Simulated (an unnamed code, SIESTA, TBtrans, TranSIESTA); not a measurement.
# Ag chain with one bond drawn out by 0.5 Å: electron transport, part 2 of 4

Which level of theory is enough for the transmission of Ag chain with one bond drawn out by 0.5 Å? The current runs along the third cell vector; the first and last atoms are layers of the leads.

SIESTA 5.4.2, TranSIESTA 5.4.2, TBtrans 5.4.2 and the unnamed code; PBE, numerical atomic orbitals (DZP), PseudoDojo norm-conserving files converted to PSML; other levels are named step by step (the session's first sound run).

So far. Step 2 (Bulk run of the lead): SIESTA lists orbital radii in bohr. The longest on the lead's atoms, 6.90 bohr, is 3.65 Å, so two such orbitals overlap up to 7.30 Å; the nearest atoms of layers two apart are 10.64 Å apart. The projectors of the pseudopotentials let the Hamiltonian reach a little farther than the overlap. Step 3 (Self-consistent junction, 0 V, case PBE, DZP): The open region is not held to a fixed charge; it ends 0.013 electron under neutrality, which is small.

### 4. T(E) at 0 V, case PBE, DZP

This step: PBE, numerical atomic orbitals (DZP), PseudoDojo norm-conserving files converted to PSML; open system by non-equilibrium Green functions (TBtrans 5.4.2).

With the Hamiltonian fixed, the transmission follows on an energy grid along the real axis; no further self-consistency is needed.

TBT.fdf reads:

```
TS.Voltage 0 eV
%block TBT.k
  1 0 0 0.0
  0 1 0 0.0
  0 0 1 0.0
%endblock TBT.k
%block TBT.Contour.line
  from -2.0125 eV to 2.0125 eV
  delta 0.025 eV
  method mid-rule
%endblock TBT.Contour.line
TBT.T.Bulk true
TBT.DOS.Gf true
TBT.T.Eig 3
TBT.Elecs.Eta 0.0001 eV
TBT.DOS.A true
TBT.Current.Orb true
%include DEV.fdf
```

On the command line:

```bash
$ OMP_NUM_THREADS=1 mpirun -n 2 tbtrans TBT.fdf > dzp.tbt0.out
```

Numbers of over 12 decimals in the logs are rounded to 6 here.

The program printed:

```text
[set-up: chosen lines alone; mixer, timer, moment and ruler lines and repeats of a warning are left out throughout]
                           *  WELCOME TO TBtrans  *
reinit: Reading from file TBT.fdf
reinit: System Label: DEV
tbt: Number of transport k-points = 1
tbt: Electronic temperature (reference)             =  300.0000 K
tbt: No applied bias
tbt:           >> Electrodes <<
tbt: >> Left
tbt:   Chemical shift                               =    0.000000 eV
tbt:   Electronic temperature                       =  300.000000 K
tbt:   Electrode self-energy imaginary Eta          =  0.1000E-03 eV
tbt: >> Right
tbt:   Chemical shift                               =    0.000000 eV
tbt:   Electronic temperature                       =  300.000000 K
tbt:   Electrode self-energy imaginary Eta          =  0.1000E-03 eV
ts:              >> TBtrans contour <<
 Left principal cell is perfect!
 Right principal cell is perfect!
Region (4): [A]-device
  [ 4 -- 7 ]
  [ 1 -- 3 ]
  [ 4 -- 5 ]
  [ 8 -- 10 ]
  [ 6 -- 7 ]
Region (3): [TRI] device region
tbt: Estimated file size of DEV.TBT.nc: 2.547 MB
[...]
Currents (ensure entire Fermi function window):
Left -> Right, V [V] / I [A]:  0.00000     V /  0.00000     A
Left -> Right, V [V] / P [W]:  0.00000     V /  0.00000     W
```

This step gave:

```yaml
transmission_at_the_fermi_level: 0.9379
open_channels_of_the_lead: 0.9997
conductance: 0.9377 G₀
thermopower: -0.3575 μV/K
```

One spin; set to 0 where a lead has no channel. Table of transmission by energy, zero at the Fermi level:

| energy (eV) | transmission |
| --- | --- |
| -2.000 | 1.29 |
| -1.900 | 1.31 |
| -1.800 | 1.33 |
| -1.700 | 1.27 |
| -1.600 | 0.433 |
| -1.500 | 0.287 |
| -1.400 | 0 |
| -1.300 | 0 |
| -1.200 | 0 |
| -1.100 | 0.0139 |
| -1.000 | 0.375 |
| -0.900 | 0.593 |
| -0.800 | 0.721 |
| -0.700 | 0.799 |
| -0.600 | 0.848 |
| -0.500 | 0.880 |
| -0.400 | 0.901 |
| -0.300 | 0.915 |
| -0.200 | 0.925 |
| -0.100 | 0.933 |
| 0.000 | 0.938 |
| 0.100 | 0.942 |
| 0.200 | 0.945 |
| 0.300 | 0.947 |
| 0.400 | 0.949 |
| 0.500 | 0.951 |
| 0.600 | 0.953 |
| 0.700 | 0.954 |
| 0.800 | 0.956 |
| 0.900 | 0.957 |
| 1.000 | 0.959 |
| 1.100 | 0.961 |
| 1.200 | 0.963 |
| 1.300 | 0.965 |
| 1.400 | 0.967 |
| 1.500 | 0.969 |
| 1.600 | 0.971 |
| 1.700 | 0.973 |
| 1.800 | 0.976 |
| 1.900 | 0.978 |
| 2.000 | 0.980 |

Mulliken DOS an atom, one spin over height of the atomic layer and energy from the Fermi level.

Values in states/eV, 22 rows by 4 columns, each cell a mean:
```
0.10 0.12 0.12 0.10
0.10 0.12 0.12 0.10
0.11 0.13 0.13 0.11
0.11 0.13 0.13 0.11
0.11 0.14 0.14 0.11
0.11 0.15 0.15 0.11
0.12 0.16 0.16 0.12
0.12 0.17 0.17 0.12
0.12 0.18 0.18 0.12
0.13 0.21 0.21 0.13
0.14 0.23 0.23 0.14
0.16 0.27 0.27 0.16
0.19 0.32 0.32 0.19
0.25 0.39 0.39 0.25
0.37 0.49 0.49 0.37
0.63 0.62 0.62 0.63
0.85 0.59 0.59 0.85
0.05 0.03 0.03 0.05
0.08 0.04 0.04 0.08
1.41 0.76 0.76 1.41
2.86 1.82 1.82 2.86
1.74 1.72 1.72 1.74
```
Columns: height of the atomic layer (Å) from 9.31 to 17.8 (not evenly spaced); rows upwards: energy from the Fermi level (eV) from -2 to 2.

One spin. The open channels of the lead by energy, zero at the Fermi level:

| energy (eV) | open channels of the lead |
| --- | --- |
| -2.000 | 3.00 |
| -1.900 | 3.00 |
| -1.800 | 3.00 |
| -1.700 | 3.00 |
| -1.600 | 0.999 |
| -1.500 | 0.998 |
| -1.400 | 7.3e-8 |
| -1.300 | 3.6e-9 |
| -1.200 | 1.5e-8 |
| -1.100 | 0.992 |
| -1.000 | 0.999 |
| -0.900 | 0.999 |
| -0.800 | 0.999 |
| -0.700 | 0.999 |
| -0.600 | 0.999 |
| -0.500 | 0.999 |
| -0.400 | 1.000 |
| -0.300 | 1.000 |
| -0.200 | 1.000 |
| -0.100 | 1.000 |
| 0.000 | 1.000 |
| 0.100 | 1.000 |
| 0.200 | 1.000 |
| 0.300 | 1.000 |
| 0.400 | 1.000 |
| 0.500 | 1.000 |
| 0.600 | 1.000 |
| 0.700 | 1.000 |
| 0.800 | 1.000 |
| 0.900 | 1.000 |
| 1.000 | 1.000 |
| 1.100 | 1.000 |
| 1.200 | 1.000 |
| 1.300 | 1.000 |
| 1.400 | 1.000 |
| 1.500 | 1.000 |
| 1.600 | 1.000 |
| 1.700 | 1.000 |
| 1.800 | 1.000 |
| 1.900 | 1.000 |
| 2.000 | 1.000 |

The density of states, device has structure finer than the step of the table below, so its rows give means over 0.2 eV, whole bins alone (the curve runs from -2 to 2 eV). Peaks (eV: height): -1.65: 10.9, -1.00: 3.26.

One spin; device region. Density of states, device against energy, zero at the Fermi level; means over each step:

| energy (eV) | density of states, device (states/eV) |
| --- | --- |
| -1.8 | 8.58 |
| -1.6 | 6.30 |
| -1.4 | 0.608 |
| -1.2 | 0.0581 |
| -1.0 | 2.90 |
| -0.8 | 2.36 |
| -0.6 | 1.59 |
| -0.4 | 1.17 |
| -0.2 | 0.935 |
| 0.0 | 0.791 |
| 0.2 | 0.698 |
| 0.4 | 0.633 |
| 0.6 | 0.585 |
| 0.8 | 0.549 |
| 1.0 | 0.521 |
| 1.2 | 0.498 |
| 1.4 | 0.480 |
| 1.6 | 0.464 |
| 1.8 | 0.451 |

The eigenchannel transmission by energy, zero at the Fermi level:

| energy (eV) | channel 1 | channel 2 | channel 3 |
| --- | --- | --- | --- |
| -2.000 | 0.525 | 0.383 | 0.383 |
| -1.900 | 0.509 | 0.402 | 0.402 |
| -1.800 | 0.491 | 0.419 | 0.419 |
| -1.700 | 0.469 | 0.402 | 0.402 |
| -1.600 | 0.433 | 1.5e-7 | 1.5e-7 |
| -1.500 | 0.287 | 7.9e-10 | 7.9e-10 |
| -1.400 | 6.8e-9 | 7.2e-11 | 7.2e-11 |
| -1.300 | 3.7e-10 | 1.4e-11 | 1.4e-11 |
| -1.200 | 5.7e-10 | 1.1e-11 | 3.7e-12 |
| -1.100 | 0.0139 | 4.6e-12 | 2.4e-12 |
| -1.000 | 0.375 | 2.2e-12 | 1.2e-12 |
| -0.900 | 0.593 | 2.1e-12 | 3.4e-13 |
| -0.800 | 0.721 | 2.1e-12 | 1.2e-13 |
| -0.700 | 0.799 | 2.0e-12 | 6.9e-14 |
| -0.600 | 0.848 | 2.0e-12 | 4.2e-14 |
| -0.500 | 0.880 | 2.0e-12 | 2.6e-14 |
| -0.400 | 0.901 | 2.0e-12 | 1.8e-14 |
| -0.300 | 0.915 | 2.0e-12 | 1.2e-14 |
| -0.200 | 0.925 | 2.0e-12 | 0 |
| -0.100 | 0.933 | 2.0e-12 | 0 |
| 0.000 | 0.938 | 2.0e-12 | 0 |
| 0.100 | 0.942 | 1.9e-12 | 0 |
| 0.200 | 0.945 | 1.9e-12 | 0 |
| 0.300 | 0.947 | 1.9e-12 | 0 |
| 0.400 | 0.949 | 1.9e-12 | 0 |
| 0.500 | 0.951 | 1.9e-12 | 0 |
| 0.600 | 0.953 | 1.9e-12 | 0 |
| 0.700 | 0.954 | 1.9e-12 | 0 |
| 0.800 | 0.956 | 1.8e-12 | 0 |
| 0.900 | 0.957 | 1.8e-12 | 0 |
| 1.000 | 0.959 | 1.8e-12 | 0 |
| 1.100 | 0.961 | 1.8e-12 | 0 |
| 1.200 | 0.963 | 1.8e-12 | 0 |
| 1.300 | 0.965 | 1.7e-12 | 0 |
| 1.400 | 0.967 | 1.7e-12 | 0 |
| 1.500 | 0.969 | 1.7e-12 | 0 |
| 1.600 | 0.971 | 1.7e-12 | 0 |
| 1.700 | 0.973 | 1.7e-12 | 0 |
| 1.800 | 0.976 | 1.7e-12 | 1.2e-14 |
| 1.900 | 0.978 | 1.6e-12 | 1.7e-14 |
| 2.000 | 0.980 | 1.6e-12 | 2.3e-14 |

The conductance is 0.938 G0. At the Fermi level one eigenchannel carries it, with T = 0.94. By hand: With G0 = 2e²/h = 77.48 µS, G = 0.938 × 77.48 µS = 72.7 µS, a resistance of 13.8 kΩ. Mott's formula S = −(π²k²T/3e) d ln T/dE has the factor 7.33 µV/K × eV at 300 K; T(−0.05 eV) = 0.9354 and T(+0.05 eV) = 0.9400 give a slope of 0.0481 per eV and S ≈ -0.353 µV/K, against -0.358 from the full integral. The shot noise follows from the channels: F = ΣT(1 − T)/ΣT = 0.0583 / 0.938 = 0.062.

### 5. The same cell by plane waves

This step: PBE, plane waves with PAW; transmission by layers (unnamed code).

Plane waves have no basis tied to the atoms, so this run checks the orbital bases from outside. It uses PAW potentials and a periodic cell whose end atoms stand for the leads. Level: PBE, plane waves with PAW; transmission by layers.

input.yaml reads:

```yaml
crystal:
  lattice:
    - [9.0, 0.0, 0.0]
    - [0.0, 9.0, 0.0]
    - [0.0, 0.0, 27.1]
  atoms:
    - { symbol: Ag, position: [0.5, 0.5, 0.0490774908] }
    - { symbol: Ag, position: [0.5, 0.5, 0.1472324723] }
    - { symbol: Ag, position: [0.5, 0.5, 0.2453874539] }
    - { symbol: Ag, position: [0.5, 0.5, 0.3435424354] }
    - { symbol: Ag, position: [0.5, 0.5, 0.441697417] }
    - { symbol: Ag, position: [0.5, 0.5, 0.558302583] }
    - { symbol: Ag, position: [0.5, 0.5, 0.6564575646] }
    - { symbol: Ag, position: [0.5, 0.5, 0.7546125461] }
    - { symbol: Ag, position: [0.5, 0.5, 0.8527675277] }
    - { symbol: Ag, position: [0.5, 0.5, 0.9509225092] }
kpoints:
  mp_grid: { grid: [1, 1, 3] }
hamiltonian:
  xc: pbe
scf:
  occupations: { method: fermi_dirac, width: 0.05 }
output:
  transmission:
    leads: [[0, 1]]
    e_range: [-2.0, 2.0]
    de: 0.05
    kmesh: [1, 1]
    reduced_basis: true
  write_potential: true
  write_density: true
  volumetric_format: npy
```

On the command line:

```bash
$ dft run input.yaml --threads 2 --pin off --max-ram 4096MiB --backend cpu --events-out ev --progress --plain --runs-dir out
```

The program printed:

```text
Engine: dft, aarch64-unknown-linux-gnu
Pseudopotentials: kind: paw
Pseudopotential: Ag, paw, valence charge 19, recommended cutoff 420 eV (normal), Ag.paw
Functional definition: PBE
  parameter kappa = 0.804
  parameter beta = 0.066725
  exchange = pbe_x(kappa = kappa, mu = beta*pi^2/3)
  correlation = pbe_c(beta = beta)
Crystal: 10 atoms, lattice volume = 2195.100 Å³
Basis set: ecut = 420 eV, 42863 PW (Γ)
Bands: 114, of which v1, the nominal top of the filled ones, is band 95 counted from 1 (94 counted from 0)
Symmetry: 16 space group operations
Space group: P4/mmm (ITA 123), of the structure as read, at distance tolerance 1.3e-4 Å
k-points: 2 of 3
Non-local potential: Ag, projectors of the file, l = 0: 3, l = 1: 2, l = 2: 2, l = 3: 1
PAW form: soft (Blöchl's): semilocal exchange-correlation on the pseudo side does not see the compensation charge
PAW one-centre angular grid: Ag, 590 points (default); XC on 64 Gauss nodes
Initial density: superposition of atomic densities (neutral atoms: chi_scale 0, normalization atom), corrected by the library's trained network
Initial wavefunctions: pseudopotential atomic-orbital guess
Functional: x = pbe(κ = 0.804, μ = 0.219515), c = pbe(β = 0.066725)
SCF iter   1: F=—  HF=-75891.694076 eV  |F-HF|=—  |Δ(HF+E_count)|=         —  Δρ=1.08e-3  dr2=3.26e-2  ethr=1.77e-3  ⟨swp⟩=7.5  Hψ=953  notcnv=0  defer=4
preconditioner: auto → LDOS  [insulator: Δε(μ)=0.331 eV  Ē_g=6.187 eV  σ=0.050 eV  W_gap=0.93  n_scr=218 (ndim 8)  ℏωp=8.3 eV  f_vac=0.789  D(μ)=1.81/eV (n_scr^D=2)  ε∞_Penn≈2.8  β→1.0]
SCF iter   2: F=—  HF=-75891.728316 eV  |F-HF|=—  |Δ(HF+E_count)|=   3.42e-2  Δρ=1.64e-3  dr2=7.07e-2  ethr=1.72e-5  ⟨swp⟩=3.0  Hψ=659  notcnv=0  defer=17
SCF iter   3: F=—  HF=-75891.710974 eV  |F-HF|=—  |Δ(HF+E_count)|=   1.73e-2  Δρ=3.87e-4  dr2=5.73e-3  ethr=1.72e-5  ⟨swp⟩=2.0  Hψ=399  notcnv=0  defer=17
SCF iter   4: F=—  HF=-75891.709882 eV  |F-HF|=—  |Δ(HF+E_count)|=   1.09e-3  Δρ=1.65e-4  dr2=6.80e-4  ethr=3.02e-6  ⟨swp⟩=2.0  Hψ=321  notcnv=0  defer=17
SCF iter   5: F=—  HF=-75891.709713 eV  |F-HF|=—  |Δ(HF+E_count)|=   1.69e-4  Δρ=1.62e-5  dr2=9.39e-6  ethr=3.58e-7  ⟨swp⟩=2.0  Hψ=321  notcnv=0  defer=17
SCF iter   6: F=—  HF=-75891.710308 eV  |F-HF|=—  |Δ(HF+E_count)|=   5.95e-4  Δρ=4.83e-6  dr2=8.24e-7  ethr=4.94e-9  ⟨swp⟩=2.0  Hψ=338  notcnv=0  defer=17
SCF iter   7: F=-75891.710308 eV  HF=-75891.710308 eV  |F-HF|=1.20e-8  |Δ(HF+E_count)|=   2.56e-8  Δρ=1.68e-6  dr2=6.39e-8  ethr=5.26e-11  ⟨swp⟩=14.5  Hψ=1060  notcnv=0
SCF 1 converged in 7 iterations: F = -75891.710308 eV  dr2 = 6.39e-8
  greatest PAW one-centre occupation: 1.000 electrons in one spin orbital (limit 2), on the Ag atom at site 6 (counted from 0), in its partial waves of l = 0
transmission: 35 of 210 steps passed
transmission: 70 of 210 steps passed
[...]
transmission: 210 of 210 steps passed
WARN: The output density's exchange-correlation potential varies sharply where the density is thin. Do not read a vacuum level from v_tot or v_xc, or from such a field of the output density. On a cell that repeats whose density bears no net charge and no dipole along the vacuum's axis use v_es (v_loc + v_h of the components); under efield.dipole_correction with no amplitude use v_es + v_field, which holds any externa [...]
SCF converged after 7 iterations
Free energy (F): -75891.710308 eV
Harris-Foulkes:  -75891.710308 eV  (|F-HF|=1.20e-8)
Internal energy: -75891.689174 eV  (E = F + TS)
E sigma→0 (E₀):  -75891.699741 eV
Entropy (-TS):   -0.021134 eV (-2.113 meV/atom)
Fermi energy:    -3.339530 eV
--- Per-component energies (eV) ---
  E_band       = -5963.289969
  E_kinetic    = 5284.106722
  E_local      = -68146.300866  (includes V_loc(G=0)·N_el)
  E_nonlocal   = 819.014912
  E_hartree    = 31278.758749
  E_xc         = -1827.172701
  E_vxc        = -2317.324565  (∫ρ·V_xc dr)
  E_paw        = -39045.634007  (= ΣΔE_a)
  E_vpaw       = -4160.297126  (= ΣTr[D̂ρ^β])
  E_aug_tail   = 0.003161  (compensation charges beyond the density's cutoff)
  E_ewald      = -4254.465144
  E_smearing   = -0.021134  (= −TS)
  E_closure    = -0.000000  (closes the sum)
  Σ components = -75891.710308   (vs F -75891.710308, Δ=0.00e0)
--- Band table (eV) ---
  k-point 0: bands = [... 91 lower, -4.2882, -4.2298, -3.7966, -3.7280, -2.8382, -2.7335, -1.2190, -1.1311, ... 15 higher]
  k-point 1: bands = [... 91 lower, -4.3420, -4.1382, -3.9676, -3.5032, -3.1763, -2.3221, -1.7754, -0.5273, ... 15 higher]
--- Transmission ---
  basis      : 717 plane waves across, 35 finite elements along
  points     : 1, standing for a mesh of 1 x 1
  energies   : 81 from -2.000000 to 2.000000 eV about the Fermi level, 0.050000 eV apart; the leads are filled to 0.000000 eV, and channels, transmission and decay are at 0.000000 eV
  crystal 0  : Ag1, at the sites [0, 1], period 2.6600 Å, over 26.60 Å; its Hamiltonian steps by up to 3.2 meV
    offset         : up to 0.0000 Å between an atom of the period and one for which it stands
    channels       : 1.000000e0 a spin
    conductance    : none, the energies end too early or step too widely for 300 K: set another output.transmission.e_range or a lower de, or, where they end at an eighth of basis.ecutwfc, a higher one
  junction   : crystal 0 to crystal 0, 0.70 to 25.14 Å
    transmission   : 9.446437e-1 a spin
    error estimate : 1.114216e-5 a spin from the reduction of the transverse basis, at the most 1.928518e-4 at -1.050000 eV
    conductance    : none, the energies end too early or step too widely for 300 K: set another output.transmission.e_range or a lower de, or, where they end at an eighth of basis.ecutwfc, a higher one
```

Elapsed: 1.8 min, on 2 threads; peak memory 2.4 GiB; 2.6 min of CPU time.

This step gave:

```yaml
free_energy: -75891.7103 eV
transmission_at_the_fermi_level: 0.9446
```

One spin. The transmission by energy, zero at the Fermi level:

energy (eV), transmission and a bar:
```
    -2.00      0.710 ######################
    -1.90      0.318 ##########
    -1.80      0.152 #####
    -1.70      0.000 
    -1.55      0.000 
    -1.45      0.000 
    -1.35      0.000 
    -1.25      0.000 
    -1.15      0.000 
    -1.05      0.383 ############
    -0.90      0.729 ######################
    -0.80      0.814 #########################
    -0.70      0.852 ##########################
    -0.60      0.875 ###########################
    -0.50      0.895 ############################
    -0.40      0.912 ############################
    -0.25      0.932 #############################
    -0.15      0.940 #############################
    -0.05      0.944 #############################
     0.00      0.945 #############################
     0.05      0.945 #############################
     0.15      0.944 #############################
     0.25      0.941 #############################
     0.40      0.938 #############################
     0.50      0.937 #############################
     0.60      0.936 #############################
     0.70      0.937 #############################
     0.80      0.939 #############################
     0.90      0.942 #############################
     1.05      0.947 #############################
     1.15      0.951 #############################
     1.25      0.955 #############################
     1.35      0.958 #############################
     1.45      0.962 ##############################
     1.55      0.965 ##############################
     1.70      0.969 ##############################
     1.80      0.971 ##############################
     1.90      0.973 ##############################
     2.00      0.975 ##############################
```

One spin. Open channels of the lead against energy, zero at the Fermi level:

| energy (eV) | open channels of the lead |
| --- | --- |
| -2.00 | 3 |
| -1.85 | 1 |
| -1.70 | 0 |
| -1.60 | 0 |
| -1.45 | 0 |
| -1.30 | 0 |
| -1.15 | 0 |
| -1.05 | 1 |
| -0.90 | 1 |
| -0.75 | 1 |
| -0.60 | 1 |
| -0.50 | 1 |
| -0.35 | 1 |
| -0.20 | 1 |
| -0.05 | 1 |
| 0.00 | 1 |
| 0.05 | 1 |
| 0.20 | 1 |
| 0.35 | 1 |
| 0.50 | 1 |
| 0.60 | 1 |
| 0.75 | 1 |
| 0.90 | 1 |
| 1.05 | 1 |
| 1.15 | 1 |
| 1.30 | 1 |
| 1.45 | 1 |
| 1.60 | 1 |
| 1.70 | 1 |
| 1.85 | 1 |
| 2.00 | 1 |

The transmission at the Fermi level is 0.945.

The transmission at the Fermi level comes to 0.945.

(Continued in part 3 of 4.)

[Logs are printed without paths, hosts, clocks, repeated set-up lines and the standing remarks that a program may print on its own settings, such as how far it seeks lower states.]

[Hosts, paths, dates, database ids (printed as entryN), source tags and the programs' standing remarks are cut or masked in the printed files.]

[The hand estimate by Mott's formula is printed only where it lies within 25 % of the full integral.]
